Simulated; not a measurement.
# Simulated STM of 1T-SnSe2, 2 layers, AB, part 2 of 4

What would an STM show on 1T-SnSe2, 2 layers, AB at several biases?

Plane-wave DFT, r2SCAN-D4, built-in PAW (the session's first sound run).

So far. Step 2 (Relaxing the slab): The lattice constant a goes from 3.870 to 3.826 Å.

## (3) Band densities for the images

This step: plane-wave DFT, r2SCAN-D4, built-in PAW; Tersoff-Hamann images.

In the Tersoff-Hamann model the current follows the density of the states between the Fermi level and the bias, at the tip's place. That density is a faint tail, so the mesh is dense, empty bands are added and converged tightly, and narrow windows give the spectrum.

The cell differs from the one that the last finished run ended in (c 45.621 → 26.533 Å).

The input, input.yaml:

```yaml
crystal:
  lattice:
    - [3.826030145, 0.0, 0.0]
    - [-1.9130150725, 3.3134393012, 0.0]
    - [0.0, 0.0, 26.5325328368]
  atoms:
    - { symbol: Se, position: [0.6666666667, 0.3333333333, 0.3203614239] }
    - { symbol: Sn, position: [0.0, 0.0, 0.3796646351] }
    - { symbol: Se, position: [0.3333333333, 0.6666666667, 0.4389625107] }
    - { symbol: Se, position: [0.0, 0.0, 0.5610374893] }
    - { symbol: Sn, position: [0.3333333333, 0.6666666667, 0.6203353649] }
    - { symbol: Se, position: [0.6666666667, 0.3333333333, 0.6796385761] }
kpoints:
  mp_grid: { grid: [18, 18, 1] }
hamiltonian:
  xc: r2scan
  dispersion: d4
scf:
  occupations: { method: fermi_dirac, width: 0.05 }
  convergence: { dr2_threshold: 1.0e-09 }
  n_extra_bands: 13
efield:
  axis: 3
  dipole_correction: true
  ramp_position: 0.97
  ramp_width: 0.06
output:
  band_densities:
    - { e_range: [-1.0, 0] }
    - { e_range: [-1.5, 0] }
    - { e_range: [-2.5, 0] }
    - { e_range: [0, 1.0] }
    - { e_range: [0, 1.5] }
    - { e_range: [0, 2.5] }
    - { e_range: [-3.0, -2.8] }
    - { e_range: [-2.8, -2.6] }
    - { e_range: [-2.6, -2.4] }
    - { e_range: [-2.4, -2.2] }
    - { e_range: [-2.2, -2.0] }
    - { e_range: [-2.0, -1.8] }
    - { e_range: [-1.8, -1.6] }
    - { e_range: [-1.6, -1.4] }
    - { e_range: [-1.4, -1.2] }
    - { e_range: [-1.2, -1.0] }
    - { e_range: [-1.0, -0.8] }
    - { e_range: [-0.8, -0.6] }
    - { e_range: [-0.6, -0.4] }
    - { e_range: [-0.4, -0.2] }
    - { e_range: [-0.2, 0.0] }
    - { e_range: [0.0, 0.2] }
    - { e_range: [0.2, 0.4] }
    - { e_range: [0.4, 0.6] }
    - { e_range: [0.6, 0.8] }
    - { e_range: [0.8, 1.0] }
    - { e_range: [1.0, 1.2] }
    - { e_range: [1.2, 1.4] }
    - { e_range: [1.4, 1.6] }
    - { e_range: [1.6, 1.8] }
    - { e_range: [1.8, 2.0] }
    - { e_range: [2.0, 2.2] }
    - { e_range: [2.2, 2.4] }
    - { e_range: [2.4, 2.6] }
    - { e_range: [2.6, 2.8] }
    - { e_range: [2.8, 3.0] }
  band_residual_tolerance: 0.0001
  dos: { projected: true, e_range: [-5, 4] }
  write_potential: true
  write_density: true
  volumetric_format: npy
```

On the command line:

```bash
$ dft run input.yaml --threads 4 --pin off --max-ram 12288MiB --backend cpu --events-out ev --progress --plain --runs-dir out
```

Numbers of over 12 decimals in the logs are rounded to 6 here.

Output:

```text
[...]
Crystal: 6 atoms, lattice volume = 336.361 Å³
Basis set: ecut = 500 eV, 8407 PW (Γ), exchange–correlation on 120×120×800 points (64 copies of the dense FFT grid, shifted against one another)
Bands: 59, of which v1, the nominal top of the filled ones, is band 46 counted from 1 (45 counted from 0)
Symmetry: 6 space group operations
k-points: 37 of 324 (time reversal used)
[...]
SCF iter   1: F=—  HF=-33992.894182 eV  |F-HF|=—  |Δ(HF+E_count)|=         —  Δρ=4.28e-3  dr2=1.13e-1  dr2_τ=1.41e-2  ethr=1.77e-3  p=0.000 e·Å  D=3.24e-14 V/Å  ΔV_dip=-0.00 eV  dr2_dipole=1.12e-8  V_vac-E_F(+/−)=5.75/5.75 eV  ⟨swp⟩=7.5  Hψ=9214  notcnv=0  defer=63
efield: sawtooth ramp at fractional position 0.9700 (set: `efield.ramp_position`, or a place that a band, a saddle search or an elastic batch's reference lends), width 0.0600; the density the first Hamiltonian is built on has a dipole p = 0.000 e·Å; the dipole correction subtracts the counter field D = 3.24e-14 V/Å, which shifts the + side's vacuum level by -0.00 eV against the − side's; the planar-averaged density in the ramp window peaks in size at 8.1e-6 e/Å³
[...]
SCF iter   2: F=—  HF=-33992.926606 eV  |F-HF|=—  |Δ(HF+E_count)|=   3.24e-2  Δρ=2.00e-3  dr2=2.72e-2  dr2_τ=6.84e-4  ethr=1.23e-4  p=0.000 e·Å  D=2.74e-5 V/Å  ΔV_dip=-0.00 eV  dr2_dipole=7.66e-8  V_vac-E_F(+/−)=5.94/5.94 eV  ⟨swp⟩=4.0  Hψ=4663  notcnv=0  defer=178
[...]
SCF iter  12: F=-33992.926040 eV  HF=-33992.926040 eV  |F-HF|=5.82e-11  |Δ(HF+E_count)|=  2.91e-10  Δρ=8.21e-8  dr2=1.15e-10  dr2_τ=8.16e-13  ethr=1.00e-12  p=0.000 e·Å  D=5.35e-7 V/Å  ΔV_dip=-0.00 eV  dr2_dipole=2.66e-11  V_vac-E_F(+/−)=5.84/5.84 eV  ⟨swp⟩=6.9  Hψ=5896  notcnv=0
SCF 1 converged in 12 iterations: F = -33992.926040 eV  dr2 = 1.15e-10
[...]
SCF converged after 12 iterations
an eigenvalue changed by more than its tolerance at an iteration that met the thresholds in force, so the SCF went on 2 times, its first undamped step at iteration 11: the last check found none over its tolerance
Free energy (F): -33992.926040 eV
[...]
Internal energy: -33992.926029 eV  (E = F + TS)
E sigma→0 (E₀):  -33992.926035 eV
Entropy (-TS):   -0.000010 eV (-0.002 meV/atom)
Fermi energy:    0.612528 eV
Dipole field:    D = -0.000005 V/Å  (p = -0.000009 e·Å, saw-weighted, corrected)
Work function:   Φ+ = 5.8366 eV   Φ− = 5.8365 eV
Levels:          The Fermi level and band energies are counted from a zero that moves with the ramp; work functions are not
[...]
--- Band table (eV; the first three rows and the last of 37) ---
  k-point 0: bands = [... 42 lower, -0.0328, -0.0328, 0.0234, 0.0234, 1.9315, 2.6008, 3.7447, 3.7544, ... 9 higher]
  k-point 1: bands = [... 42 lower, -0.1823, -0.1224, 0.0085, 0.0718, 2.1584, 2.7171, 3.9559, 3.9783, ... 9 higher]
  k-point 2: bands = [... 42 lower, -0.5795, -0.3322, 0.0459, 0.1240, 2.5539, 2.8658, 4.2941, 4.4172, ... 9 higher]
  k-point 36: bands = [... 42 lower, -0.8555, -0.7738, -0.7737, -0.6362, 2.3525, 2.3525, 5.5233, 5.9681, ... 9 higher]
--- Band densities, each state counted as filled ---
  window                                       electrons  max residual (eV)  cut levels
  e_range: [-1, 0]                              3.413580             1.6e-6           0
  e_range: [-1.5, 0]                            7.179012             1.6e-6           0
  e_range: [-2.5, 0]                           10.740741             1.6e-6           0
  e_range: [0, 1]                               0.555556             4.8e-6           0
  e_range: [0, 1.5]                             1.450617             4.8e-6           0
  e_range: [0, 2.5]                             4.000000             9.1e-6           0
  e_range: [-3, -2.8]                           0.981481             9.5e-7           0
  e_range: [-2.8, -2.6]                         1.129630             8.6e-7           0
  e_range: [-2.6, -2.4]                         0.666667             6.6e-7           0
  e_range: [-2.4, -2.2]                         0.481481             5.9e-7           0
  e_range: [-2.2, -2]                           0.487654             7.4e-7           0
  e_range: [-2, -1.8]                           0.629630             7.0e-7           0
  e_range: [-1.8, -1.6]                         0.814815             7.7e-7           0
  e_range: [-1.6, -1.4]                         1.845679             7.4e-7           0
  e_range: [-1.4, -1.2]                         1.148148             6.5e-7           0
  e_range: [-1.2, -1]                           1.549383             8.0e-7           0
  e_range: [-1, -0.8]                           1.518519             1.6e-6           0
  e_range: [-0.8, -0.6]                         1.586420             1.6e-6           0
  e_range: [-0.6, -0.4]                         0.308642             1.6e-6           0
  e_range: [-0.4, -0.2]                         0.000000                  -           0
  e_range: [-0.2, 0]                            0.000000                  -           0
  e_range: [0, 0.2]                             0.000000                  -           0
  e_range: [0.2, 0.4]                           0.000000                  -           0
  e_range: [0.4, 0.6]                           0.129630             4.8e-6           0
  e_range: [0.6, 0.8]                           0.129630             4.8e-6           0
  e_range: [0.8, 1]                             0.296296             3.1e-6           0
  e_range: [1, 1.2]                             0.222222             2.7e-6           0
  e_range: [1.2, 1.4]                           0.450617             3.0e-6           0
  e_range: [1.4, 1.6]                           0.518519             9.1e-6           0
  e_range: [1.6, 1.8]                           0.728395             2.7e-6           0
  e_range: [1.8, 2]                             0.672840             5.9e-6           0
  e_range: [2, 2.2]                             0.666667             5.4e-6           0
  e_range: [2.2, 2.4]                           0.185185             4.1e-6           0
  e_range: [2.4, 2.6]                           0.000000                  -           0
  e_range: [2.6, 2.8]                           0.000000                  -           0
  e_range: [2.8, 3]                             0.000000                  -           0
```

Wall time 43 s (4 threads of Intel Xeon Platinum 8375C at 2.90GHz (Ice Lake), shared host); peak memory 2 GiB; 2.7 min of CPU time.

Reading the cycles: dr2 is the Hartree energy of the density residual (eV), the measure of convergence; HF is the Harris–Foulkes estimate of the energy, which meets the free energy F at convergence.

Numbers from this step:

* dipole along the normal: -8.96e-6 e·Å
* decay constant at -1 V: 1.442 Å⁻¹
* decay constant at -1.5 V: 1.480 Å⁻¹
* decay constant at -2.5 V: 1.481 Å⁻¹
* decay constant at +1 V: 1.465 Å⁻¹
* decay constant at +1.5 V: 1.398 Å⁻¹
* decay constant at +2.5 V: 1.118 Å⁻¹

Tip height over the top atom over a1 and a2. Constant current at the density 8.783e-08 e/Å^3, sample bias +1.5 V.

Ten even steps from '_' (4.86 Å) to '@' (5.16 Å), each cell a mean:
```
@@@@@@@@%%%%##**++====--::::::::::::--==++****##%%%%@@@@@@@@
@@@@@@%%%%##**++++==--::::::::::::----==++**####%%%%@@@@@@@@
@@%%%%####**++++==--::::::..::::::--==++++**####%%%%@@@@@@@@
%%####****++====--::::........::::--==++++**####%%%%%%%%%%%%
####**++++==----::::..........::----==++++****########%%####
**++++====----::..............::----====++++******######****
++====----::::................::::----====++++++******++++++
==----::::::..................::::----==========++++++======
--::::::::..................::::::::------------------------
::::::::....................::::::::::::::::::::::::::::::::
::::::::::::::::::::::::::::::::::::::................::::::
::::::::--------------::::::::::............__............::
::--------======----------::::......______________......::::
--========++++========----::::....________________....::::--
==++++++******++++++====----::....______________..::::----==
******************++++==----::....____________..::::--====++
################****++====--::....________....::--====++****
%%%%%%%%%%%%####****++====--::....____....::::--==++++**####
%%@@@@@@%%%%%%####**++==----::..........::::--==++****##%%%%
@@@@@@@@@@%%%%####**++==----::........::----==++**####%%%%@@
@@@@@@@@@@%%%%##**++++==--::::....::::----==++**####%%@@@@@@
@@@@@@@@@@%%####**++==----::::::::::----==++**####%%%%@@@@@@
```
Columns: a1 from 0 to 0.967; rows upwards: a2 from 0 to 0.967.

Tip height over the top atom over a1 and a2. Constant current at the density 2.575e-08 e/Å^3, sample bias +1 V.

Values in Å, 12 rows by 16 columns, each cell a mean:
```
5.19 5.18 5.14 5.09 5.03 4.97 4.92 4.89 4.90 4.94 5.00 5.06 5.11 5.16 5.19 5.20
5.16 5.13 5.09 5.03 4.97 4.92 4.88 4.87 4.90 4.96 5.02 5.07 5.12 5.15 5.17 5.17
5.10 5.06 5.01 4.95 4.90 4.86 4.84 4.86 4.90 4.96 5.02 5.06 5.10 5.12 5.13 5.12
5.02 4.98 4.93 4.89 4.84 4.82 4.83 4.86 4.90 4.95 5.00 5.03 5.05 5.07 5.06 5.05
4.94 4.91 4.88 4.85 4.83 4.83 4.84 4.87 4.90 4.93 4.95 4.97 4.99 4.99 4.98 4.96
4.89 4.89 4.88 4.87 4.87 4.87 4.88 4.88 4.89 4.90 4.91 4.91 4.91 4.91 4.91 4.90
4.91 4.93 4.94 4.94 4.94 4.93 4.92 4.90 4.88 4.87 4.85 4.85 4.85 4.86 4.88 4.90
4.98 5.00 5.02 5.02 5.01 4.99 4.96 4.92 4.88 4.84 4.82 4.82 4.84 4.87 4.91 4.95
5.07 5.09 5.09 5.09 5.06 5.03 4.98 4.93 4.88 4.84 4.83 4.84 4.88 4.94 4.99 5.03
5.14 5.15 5.14 5.13 5.09 5.05 4.99 4.93 4.88 4.85 4.86 4.90 4.95 5.01 5.07 5.11
5.18 5.19 5.17 5.14 5.10 5.04 4.98 4.92 4.88 4.88 4.91 4.97 5.03 5.09 5.13 5.17
5.20 5.19 5.17 5.13 5.08 5.02 4.96 4.91 4.89 4.91 4.96 5.02 5.08 5.13 5.17 5.20
```
Columns: a1 from 0 to 0.967; rows upwards: a2 from 0 to 0.967.

Tip height over the top atom over a1 and a2. Constant current at the density 1.094e-06 e/Å^3, sample bias +2.5 V.

Ten even steps from '0' (4.986 Å) to '9' (5.010 Å), each cell a mean:
```
777666655544444444445556666777
766665554443333334444555666777
666555443332222233344555666777
665544332211111122334556667777
665443221111111122344556677776
655432211000001122345566777776
654332110000001123445667777776
554321100000011234456777787776
544321100000112345567788888776
543221111111223455677888888776
543322111112334566788899888776
544332222233445677889999988776
554333223344556788999999988776
554443344455677889999999988776
655444445566778899999999988776
655555556677788999999999888776
665555666777888999999998887776
666666667778888899999888887776
666667777778888888888888777777
777777777777777777777777777777
777777666666666666666666667777
777766666666555555566666666777
```
Columns: a1 from 0 to 0.967; rows upwards: a2 from 0 to 0.967.

Tip height over the top atom over a1 and a2. Constant current at the density 1.787e-04 e/Å^3, sample bias -2.5 V.

Values in Å, 12 rows by 16 columns, each cell a mean:
```
2.77 2.79 2.82 2.87 2.91 2.94 2.97 2.98 2.97 2.96 2.93 2.89 2.85 2.81 2.78 2.76
2.82 2.83 2.84 2.85 2.86 2.88 2.88 2.89 2.88 2.87 2.86 2.84 2.83 2.83 2.82 2.82
2.90 2.88 2.85 2.83 2.82 2.81 2.80 2.81 2.82 2.84 2.86 2.88 2.90 2.91 2.92 2.91
2.96 2.92 2.87 2.83 2.79 2.77 2.77 2.80 2.85 2.89 2.94 2.97 3.00 3.01 3.01 2.99
3.01 2.95 2.88 2.82 2.78 2.78 2.81 2.87 2.94 3.00 3.04 3.08 3.10 3.10 3.08 3.05
3.03 2.96 2.89 2.83 2.80 2.83 2.89 2.96 3.03 3.09 3.13 3.15 3.16 3.15 3.13 3.09
3.02 2.94 2.87 2.83 2.85 2.90 2.98 3.05 3.11 3.16 3.19 3.20 3.20 3.18 3.14 3.09
2.98 2.91 2.86 2.85 2.89 2.96 3.04 3.11 3.16 3.20 3.22 3.22 3.21 3.18 3.13 3.06
2.92 2.86 2.84 2.87 2.93 3.01 3.08 3.14 3.19 3.21 3.22 3.21 3.18 3.14 3.08 3.01
2.86 2.82 2.83 2.88 2.96 3.03 3.10 3.14 3.18 3.19 3.19 3.17 3.13 3.07 3.01 2.93
2.79 2.78 2.82 2.89 2.96 3.03 3.08 3.12 3.14 3.14 3.12 3.09 3.04 2.98 2.91 2.84
2.75 2.77 2.82 2.88 2.94 3.00 3.04 3.06 3.07 3.06 3.04 3.00 2.94 2.88 2.82 2.77
```
Columns: a1 from 0 to 0.967; rows upwards: a2 from 0 to 0.967.

Density over a1 and a2. Constant height 5 Å over the top atom, sample bias +1.5 V.

Ten even steps from '_' (0.61 × 1e-7 e/Å³) to '@' (1.35 × 1e-7 e/Å³), each cell a mean:
```
@@@@@@%%%%##**++==----::..........::::--====++**##%%%%@@@@@@
@@@@%%%%##**++====--::::..........::::--==++****##%%%%@@@@@@
%%%%####**++====--::::..........::::----==++**####%%%%%%%%%%
####**++++==----::..............::::--====++****####%%%%%%##
****++====--::::........__......::::----==++++****########**
++====----::::......______......::::----====++++++******++++
==----::::......__________......::::::----========++++======
--::::::......____________........::::----------====--------
::::..........__________..........::::::::::::::::::::::::::
............................................::::::::........
............................................................
......::::::::::::::::::............__________________......
::::::::::------::::::::::........____________________......
::--------------------::::::....____________________....::::
--======++++========----::::....__________________....::::--
==++++++**++++++++====--::::....________________..::::----==
******####******++++==--::::....____________....::----==++++
######%%######****++==----::....__________....::--====++****
%%%%%%%%%%%%##****++==--::::....______....::::--==++++**####
@@@@@@@@%%%%##****++==--::::............::::--==++**####%%%%
@@@@@@@@%%%%##**++====--::::..........::::--==++**####%%@@@@
@@@@@@@@%%####**++==--::::..........::::--==++****##%%@@@@@@
```
Columns: a1 from 0 to 0.967; rows upwards: a2 from 0 to 0.967.

Table of local density of states 4 A over the top atom by energy, zero at the Fermi level of the run, which the smearing sets inside the gap; values in e/(Å³ eV):

```csv
energy (eV),mean over the cell,over Se (atom 6),over Sn (atom 5)
-2.90,8.9e-7,1.5e-6,5.0e-7
-2.70,1.6e-6,2.8e-6,7.9e-7
-2.30,9.3e-7,1.2e-6,7.2e-7
-2.10,2.0e-6,2.6e-6,1.6e-6
-1.70,5.4e-6,7.3e-6,4.4e-6
-1.50,8.3e-6,1.4e-5,5.7e-6
-1.30,5.8e-6,1.1e-5,3.8e-6
-0.90,7.5e-6,1.2e-5,6.0e-6
-0.70,5.1e-6,8.5e-6,4.1e-6
-0.50,9.5e-9,3.8e-10,4.2e-11
-0.10,0,0,0
0.10,0,0,0
0.50,5.6e-7,3.3e-7,3.0e-7
0.70,5.4e-7,3.1e-7,3.0e-7
0.90,1.3e-6,8.2e-7,8.0e-7
1.30,2.7e-6,2.0e-6,2.2e-6
1.50,5.9e-6,5.7e-6,5.7e-6
1.70,2.7e-6,2.0e-6,3.7e-6
2.10,1.4e-5,1.8e-5,1.2e-5
2.30,9.7e-6,1.1e-5,9.0e-6
2.70,0,0,0
2.90,0,0,0
```

States from 0 to 2.5 eV. Planar mean of the window's density against height over the top atom:

| height over the top atom (Å) | planar mean of the window's density (e/Å³) |
| --- | --- |
| 1.50 | 0.00400 |
| 1.75 | 0.00213 |
| 2.00 | 0.00113 |
| 2.25 | 6.0e-4 |
| 2.50 | 3.2e-4 |
| 2.75 | 1.7e-4 |
| 3.00 | 9.6e-5 |
| 3.25 | 5.3e-5 |
| 3.50 | 3.0e-5 |
| 3.75 | 1.7e-5 |
| 4.00 | 9.6e-6 |
| 4.25 | 5.5e-6 |
| 4.50 | 3.2e-6 |
| 4.75 | 1.9e-6 |
| 5.00 | 1.1e-6 |
| 5.25 | 6.4e-7 |
| 5.50 | 3.8e-7 |
| 5.75 | 2.2e-7 |
| 6.00 | 1.3e-7 |
| 6.25 | 7.9e-8 |
| 6.50 | 4.7e-8 |
| 6.75 | 2.8e-8 |

Projected DOS per atom over height of the atomic layer and energy from the Fermi level. Layers: Se Sn Se Se Sn Se from below.

Values in states/eV, 22 rows by 6 columns, each cell a mean:
```
0.04 0.21 0.04 0.04 0.21 0.04
0.01 0.07 0.01 0.01 0.07 0.01
0.00 0.00 0.00 0.00 0.00 0.00
0.00 0.00 0.00 0.00 0.00 0.00
0.36 0.48 0.37 0.37 0.48 0.36
0.56 0.67 0.55 0.55 0.67 0.56
0.30 0.38 0.30 0.30 0.38 0.30
0.18 0.23 0.18 0.18 0.23 0.18
0.06 0.07 0.05 0.05 0.07 0.06
0.00 0.00 0.00 0.00 0.00 0.00
0.03 0.00 0.03 0.03 0.00 0.03
1.61 0.04 1.71 1.71 0.04 1.61
1.77 0.12 1.80 1.80 0.12 1.77
1.66 0.18 1.40 1.40 0.18 1.66
0.69 0.20 0.64 0.64 0.20 0.69
0.55 0.28 0.56 0.56 0.28 0.55
1.02 0.60 1.00 1.00 0.60 1.02
0.88 0.58 0.92 0.92 0.58 0.88
0.57 0.45 0.60 0.60 0.45 0.57
0.45 0.37 0.47 0.47 0.37 0.45
0.48 0.46 0.52 0.52 0.46 0.48
0.47 0.50 0.51 0.51 0.50 0.47
```
Columns: height of the atomic layer (Å) from 8.5 to 18.0 (not evenly spaced); rows upwards: energy from the Fermi level (eV) from -4.97 to 3.92.

(Continued in part 3 of 4.)

[Logs are printed without paths, hosts, clocks, repeated set-up lines and the standing remarks that a program may print on its own settings, such as how far it seeks lower states.]

[Hosts, paths, dates, database ids (printed as entryN), source tags and the programs' standing remarks are cut or masked in the printed files.]
